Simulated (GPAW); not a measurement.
## Y2COS MXene monolayer: simulated STM images

Aim: Tersoff-Hamann images of Y2COS MXene monolayer at several biases.

Program: GPAW 26.7.0. Level of theory: GPAW, PAW setups; layer in a repeated cell with vacuum, relaxation of atoms and in-plane cell, in the first sound run; inputs show where later runs differ. Results are calculated unless marked as measured.

### Step 1. Starting point

The cell holds 5 atoms: 1 S, 2 Y, 1 C and 1 O. Its edges and angles: a = 3.478 Å, b = 3.478 Å, c = 23.897 Å, α = 90.0°, β = 90.0°, γ = 120.0°. Vacuum lies along c.

### Step 2. Relaxation

Forces are removed first; all later runs use this geometry.

run.py

```python
import json
import numpy as np
from ase import Atoms
from ase.filters import FrechetCellFilter
from ase.optimize import BFGS
from gpaw import GPAW, PW

slab = Atoms(
    ['S', 'Y', 'C', 'Y', 'O'],
    positions=[
        [-0.00000, 2.00789, 9.00000],
        [1.73888, 1.00394, 10.89367],
        [0.00000, 0.00000, 12.26590],
        [-0.00000, 2.00789, 13.63814],
        [1.73888, 1.00394, 14.89722]],
    cell=[[3.47776, 0.0, 0.0], [-1.73888, 3.01183, 0.0], [0.0, 0.0, 23.8972]],
    pbc=[True, True, True])

slab.calc = GPAW(mode=PW(600), xc='PBE', kpts={'size': (9, 9, 1), 'gamma': True},
                 occupations={'name': 'fermi-dirac', 'width': 0.05}, nbands='160%',
                 convergence={'density': 1e-05}, maxiter=200,
                 symmetry={'tolerance': 1e-3}, txt='slab.txt')
result = {}
# The in-plane cell is free; stress needs a cell that repeats along all three vectors
path = []
opt = BFGS(FrechetCellFilter(slab, mask=[1, 1, 0, 0, 0, 1]), maxstep=0.2)
opt.attach(lambda: path.append((slab.get_potential_energy(), slab.positions.tolist(), slab.get_forces().tolist())))
result['relaxed'] = bool(opt.run(fmax=0.02, steps=45))
result['path'] = path
result['cell'] = slab.cell.tolist()
print('in-plane lattice', slab.cell.cellpar().round(4)[[0, 1, 5]])
energy = slab.get_potential_energy()
fermi = slab.calc.get_fermi_level()
v = slab.calc.get_electrostatic_potential().mean((0, 1)) - fermi
n = slab.calc.get_pseudo_density().mean((0, 1))
L = slab.cell[2, 2]
z = np.arange(len(v)) * L / len(v)
low, high = slab.positions[:, 2].min(), slab.positions[:, 2].max()
below, above = np.interp([low - 6.8, high + 6.8], z, v)
slopes = [np.interp(x, z, np.gradient(v, z)) for x in (low - 6.8, high + 6.8)]
eps = np.array([[slab.calc.get_eigenvalues(k, s) for k in range(len(slab.calc.get_ibz_k_points()))]
                for s in range(slab.calc.get_number_of_spins())]) - fermi
top, bottom = eps[eps < 0].max(), eps[eps > 0].min()
dipole = slab.get_dipole_moment()[2]
print(f'energy {energy:.4f} eV, Fermi level {fermi:.4f} eV, dipole {dipole:.5f} e A')
print(f'potential 6.8 A off the faces, from the Fermi level: lower {below:.4f} eV, upper {above:.4f} eV')
print(f'slope of the potential there: lower {slopes[0]:.5f}, upper {slopes[1]:.5f} eV/A')
print(f'nearest levels on the mesh: {top:.4f} and {bottom:.4f} eV')
print('magnetic moment', round(slab.get_magnetic_moment(), 3))
result.update(energy=energy, fermi=fermi, dipole=dipole, below=below, above=above, slopes=slopes, edges=[top, bottom],
              z=z.tolist(), v=v.tolist(), n=n.tolist(), positions=slab.positions.tolist(),
              forces=slab.get_forces(apply_constraint=False).tolist(), moments=slab.get_magnetic_moments().tolist())
json.dump(result, open('result.json', 'w'))
```

The run is started by

```sh
$ OMP_NUM_THREADS=1 OPENBLAS_NUM_THREADS=1 python run.py
```

The log of the run:

```text
Step          Energy          fmax
BFGS:    0      -32.374872        5.483989
BFGS:    1      -32.964055        4.415714
BFGS:    2      -33.860908        1.177619
BFGS:    3      -33.942989        0.652983
BFGS:    4      -33.959609        0.580371
BFGS:    5      -34.035772        0.241009
BFGS:    6      -34.045082        0.218307
BFGS:    7      -34.048497        0.166185
BFGS:    8      -34.052271        0.160742
BFGS:    9      -34.057905        0.190487
BFGS:   10      -34.062166        0.146943
BFGS:   11      -34.063638        0.111125
BFGS:   12      -34.063844        0.074002
BFGS:   13      -34.063978        0.046725
BFGS:   14      -34.064204        0.035571
BFGS:   15      -34.064432        0.022864
BFGS:   16      -34.064568        0.017814
in-plane lattice [  3.6084   3.6084 120.    ]
energy -34.0463 eV, Fermi level -2.1239 eV, dipole 0.14287 e A
potential 6.8 A off the faces, from the Fermi level: lower 6.2396 eV, upper 5.7797 eV
slope of the potential there: lower 0.09601, upper 0.09598 eV/A
nearest levels on the mesh: -0.0025 and 0.1698 eV
magnetic moment 0.0
```

Wall time 8.1 min (1 thread of AMD EPYC 9B45 (Zen 5), shared host); peak memory 0.68 GiB.

Numbers from this step:

| Property | Result |
| --- | --- |
| dipole along the normal | 0.1429 e·Å |
| levels nearest the Fermi level on the mesh | -0.002504, 0.1698 eV from the Fermi level |

The electrostatic potential energy of an electron (without an applied field's), less the Fermi level, planar mean oscillates, so the rows of the table below give means over windows of 0.5 Å about each position, cut where the curve ends. Its maxima inside the range that stand out by 2 % of the span (Å: eV): 6.90: 6.65, 9.82: -2.78, 11.68: -3.03, 12.83: 0.341. Its minima: 9.12: -12.4, 10.80: -16.0, 12.13: -6.33, 13.98: -16.6.

Table of electrostatic potential energy of an electron (without an applied field's), less the Fermi level, planar mean by z; means over each step:

z (Å), electrostatic potential energy of an electron (without an applied field's), less the Fermi level, planar mean (eV) and a bar from the least value:
```
      0.0        6.0 #############################
      0.5        6.1 #############################
      1.0        6.1 #############################
      1.5        6.2 #############################
      2.0        6.2 #############################
      2.5        6.3 #############################
      3.0        6.3 ##############################
      3.5        6.4 ##############################
      4.0        6.4 ##############################
      4.5        6.4 ##############################
      5.0        6.5 ##############################
      5.5        6.5 ##############################
      6.0        6.6 ##############################
      6.5        6.6 ##############################
      7.0        6.6 ##############################
      7.5        6.5 ##############################
      8.0        5.6 #############################
      8.5        1.2 #######################
      9.0       -9.5 ########
      9.5       -6.9 ############
     10.0       -4.0 ################
     10.5      -12.2 #####
     11.0      -13.2 ####
     11.5       -4.7 ###############
     12.0       -5.0 ##############
     12.5       -2.1 ##################
     13.0       -0.8 ####################
     13.5       -8.5 ##########
     14.0      -15.8 
     14.5      -13.1 ####
     15.0       -2.9 #################
     15.5        3.6 ##########################
     16.0        4.9 ############################
     16.5        5.2 ############################
     17.0        5.3 ############################
     17.5        5.4 ############################
     18.0        5.4 ############################
     18.5        5.5 ############################
     19.0        5.5 #############################
     19.5        5.6 #############################
     20.0        5.6 #############################
     20.5        5.7 #############################
     21.0        5.7 #############################
     21.5        5.8 #############################
     22.0        5.8 #############################
     22.5        5.9 #############################
     23.0        5.9 #############################
     23.5        6.0 #############################
```

The pseudo valence density, planar mean by z:

```tsv
z (Å)	pseudo valence density, planar mean (e/Å³)
5	4.3e-6
6	1.0e-4
7	0.00256
8	0.0621
9	0.320
10	0.343
11	0.706
12	0.350
13	0.206
14	0.931
15	0.456
16	0.0166
17	7.4e-4
18	3.8e-5
```

The relaxation lowered the energy of the cell by 1.70 eV (energies extrapolated to zero smearing; the optimiser's log prints free energies). The largest force left on a free atom is 0.018 eV/Å.

### Step 3. Plane waves, PBE

The work function is the vacuum plateau of the electrostatic potential less the Fermi level; a dipole layer lets the two faces have plateaus of their own.

This step: GPAW, PAW setups; slab in vacuum (GPAW 26.7.0).

The cell differs from the one that the last finished run ended in (c 23.897 → 23.508 Å).

run.py

```python
import json
import numpy as np
from ase import Atoms
from ase.dft.stm import STM
from gpaw import GPAW, PW

slab = Atoms(
    ['S', 'Y', 'C', 'Y', 'O'],
    positions=[
        [-0.00000, 2.08332, 9.00000],
        [1.80420, 1.04165, 10.63945],
        [-0.00000, 0.00000, 12.01951],
        [-0.00000, 2.08332, 13.82402],
        [1.80420, 1.04165, 14.50796]],
    cell=[[3.6084, -0.0, 0.0], [-1.8042, 3.12497, 0.0], [0.0, 0.0, 23.508]],
    pbc=[True, True, False])

slab.calc = GPAW(mode=PW(500), xc='PBE', kpts={'size': (9, 9, 1), 'gamma': True},
                 occupations={'name': 'fermi-dirac', 'width': 0.05}, nbands='160%',
                 convergence={'density': 1e-05}, maxiter=200,
                 poissonsolver={'dipolelayer': 'xy'},
                 symmetry={'tolerance': 1e-3}, txt='slab.txt')
result = {}
energy = slab.get_potential_energy()
fermi = slab.calc.get_fermi_level()
v = slab.calc.get_electrostatic_potential().mean((0, 1)) - fermi
n = slab.calc.get_pseudo_density().mean((0, 1))
L = slab.cell[2, 2]
z = np.arange(len(v)) * L / len(v)
low, high = slab.positions[:, 2].min(), slab.positions[:, 2].max()
below, above = np.interp([low - 6.8, high + 6.8], z, v)
slopes = [np.interp(x, z, np.gradient(v, z)) for x in (low - 6.8, high + 6.8)]
eps = np.array([[slab.calc.get_eigenvalues(k, s) for k in range(len(slab.calc.get_ibz_k_points()))]
                for s in range(slab.calc.get_number_of_spins())]) - fermi
top, bottom = eps[eps < 0].max(), eps[eps > 0].min()
dipole = slab.get_dipole_moment()[2]
print(f'energy {energy:.4f} eV, Fermi level {fermi:.4f} eV, dipole {dipole:.5f} e A')
print(f'potential 6.8 A off the faces, from the Fermi level: lower {below:.4f} eV, upper {above:.4f} eV')
print(f'slope of the potential there: lower {slopes[0]:.5f}, upper {slopes[1]:.5f} eV/A')
print(f'nearest levels on the mesh: {top:.4f} and {bottom:.4f} eV')
print('magnetic moment', round(slab.get_magnetic_moment(), 3))
result.update(energy=energy, fermi=fermi, dipole=dipole, below=below, above=above, slopes=slopes, edges=[top, bottom],
              z=z.tolist(), v=v.tolist(), n=n.tolist(), positions=slab.positions.tolist(),
              forces=slab.get_forces(apply_constraint=False).tolist(), moments=slab.get_magnetic_moments().tolist())

# Images need the states of the whole zone, up to time reversal
slab.calc = slab.calc.fixed_density(symmetry={'point_group': False}, txt='states.txt', nbands='280%',
                                    convergence={'bands': 'CBM+2.3'})
stm = STM(slab)
result['stm'] = []
for bias in [-1.5, 2.0]:
    height = high + 3.0
    current = stm.get_averaged_current(bias, height)
    x, y, h = stm.scan(bias, current)
    i, f = divmod(height / L * stm.ldos.shape[2], 1)
    I = abs((1 - f) * stm.ldos[:, :, int(i)] + f * stm.ldos[:, :, int(i) + 1])
    print(f'bias {bias} V: mean current at 3.0 A {current:.4e}, corrugation {np.ptp(h):.4f} A')
    result['stm'].append(dict(bias=bias, current=current, h=(h - high).tolist(), I=I.tolist()))
json.dump(result, open('result.json', 'w'))
```

The log of the run:

```text
energy -33.6837 eV, Fermi level -2.0433 eV, dipole 0.10154 e A
potential 6.8 A off the faces, from the Fermi level: lower 6.8049 eV, upper 5.1750 eV
slope of the potential there: lower -0.00019, upper 0.00045 eV/A
nearest levels on the mesh: -0.0029 and 0.1720 eV
magnetic moment 0.0
bias -1.5 V: mean current at 3.0 A 1.4360e-05, corrugation 0.4846 A
bias 2.0 V: mean current at 3.0 A 3.4557e-06, corrugation 0.1707 A
```

Elapsed: 77 s, on 1 thread; peak memory 0.66 GiB.

This step gave:

```
dipole along the normal                    : 0.1015 e·Å
levels nearest the Fermi level on the mesh : -0.002887, 0.1720 eV from the Fermi level
upper work function                        : 5.175 eV
lower work function                        : 6.805 eV
corrugation -1.5                           : 0.4846 Å
corrugation 2                              : 0.1707 Å
```

The electrostatic potential energy of an electron (without an applied field's), less the Fermi level, planar mean by z:

z (Å), electrostatic potential energy of an electron (without an applied field's), less the Fermi level, planar mean (eV) and a bar from the least value:
```
      0.0        6.0 #############################
      0.5        6.8 ##############################
      1.0        6.8 ##############################
      1.5        6.8 ##############################
      2.0        6.8 ##############################
      2.5        6.8 ##############################
      3.0        6.8 ##############################
      3.5        6.8 ##############################
      4.0        6.8 ##############################
      4.5        6.8 ##############################
      5.0        6.8 ##############################
      5.5        6.8 ##############################
      6.0        6.8 ##############################
      6.5        6.8 ##############################
      7.0        6.7 ##############################
      7.5        6.5 ##############################
      8.0        5.1 ############################
      8.5       -0.9 ####################
      9.0      -12.4 #####
      9.5       -4.1 ################
     10.0       -5.2 ##############
     10.5      -15.0 #
     11.0      -10.8 #######
     11.5       -3.2 #################
     12.0       -6.2 #############
     12.5       -0.2 #####################
     13.0       -1.8 ###################
     13.5      -11.7 ######
     14.0      -16.0 
     14.5      -12.1 #####
     15.0        0.4 ######################
     15.5        4.2 ###########################
     16.0        5.0 ############################
     16.5        5.1 ############################
     17.0        5.2 ############################
     17.5        5.2 ############################
     18.0        5.2 ############################
     18.5        5.2 ############################
     19.0        5.2 ############################
     19.5        5.2 ############################
     20.0        5.2 ############################
     20.5        5.2 ############################
     21.0        5.2 ############################
     21.5        5.2 ############################
     22.0        5.2 ############################
     22.5        5.2 ############################
     23.0        5.2 ############################
```

Table of pseudo valence density, planar mean by z:

```tsv
z (Å)	pseudo valence density, planar mean (e/Å³)
5	6.2e-6
6	1.5e-4
7	0.00394
8	0.0946
9	0.318
10	0.378
11	0.578
12	0.346
13	0.224
14	0.941
15	0.303
16	0.0105
17	5.3e-4
18	2.8e-5
```

Tip height over the top atom over a1 and a2. Sample bias -1.5 V, constant current at the mean current 3.0 Å over the top atom.

Ten even steps from '_' (2.71 Å) to '@' (3.20 Å):
```
____..::--==++************++==--::..____
......::--==++++++++++++++==--::........
::::::----====++++++++====----::::::::::
----------==============----------------
========================================
++++++==================++++++++++++++++
****++++============++++****************
##**++++==========++++**################
##**++++========++++**####%%%%%%%%%%%%##
##**++++======++++**####%%%%@@@@@@%%%%##
##**++========++**####%%@@@@@@@@@@@@%%##
##**++==--==++**####%%@@@@@@@@@@@@@@%%##
**++==----==++**##%%%%@@@@@@@@@@@@%%%%##
++==------==++**##%%@@@@@@@@@@@@@@%%##**
==--::::--==++**##%%@@@@@@@@@@@@%%##**++
--::..::--==++**##%%@@@@@@@@@@%%##**++==
::....::--==++**##%%%%@@@@%%%%##**++==--
..__..::--==++**##%%%%%%%%%%##**++==--::
____..::--==++**############**++==--::..
____..::--==++**##########**++==--::..__
```
Columns: a1 from 0 to 0.95; rows upwards: a2 from 0 to 0.95.

(Part 1 of 2 ends here.)

[Logs are printed without paths, hosts, clocks, repeated set-up lines and the standing remarks that a program may print on its own settings, such as how far it seeks lower states.]

[Hosts, paths, dates, database ids (printed as entryN), source tags and the programs' standing remarks are cut or masked in the printed files.]
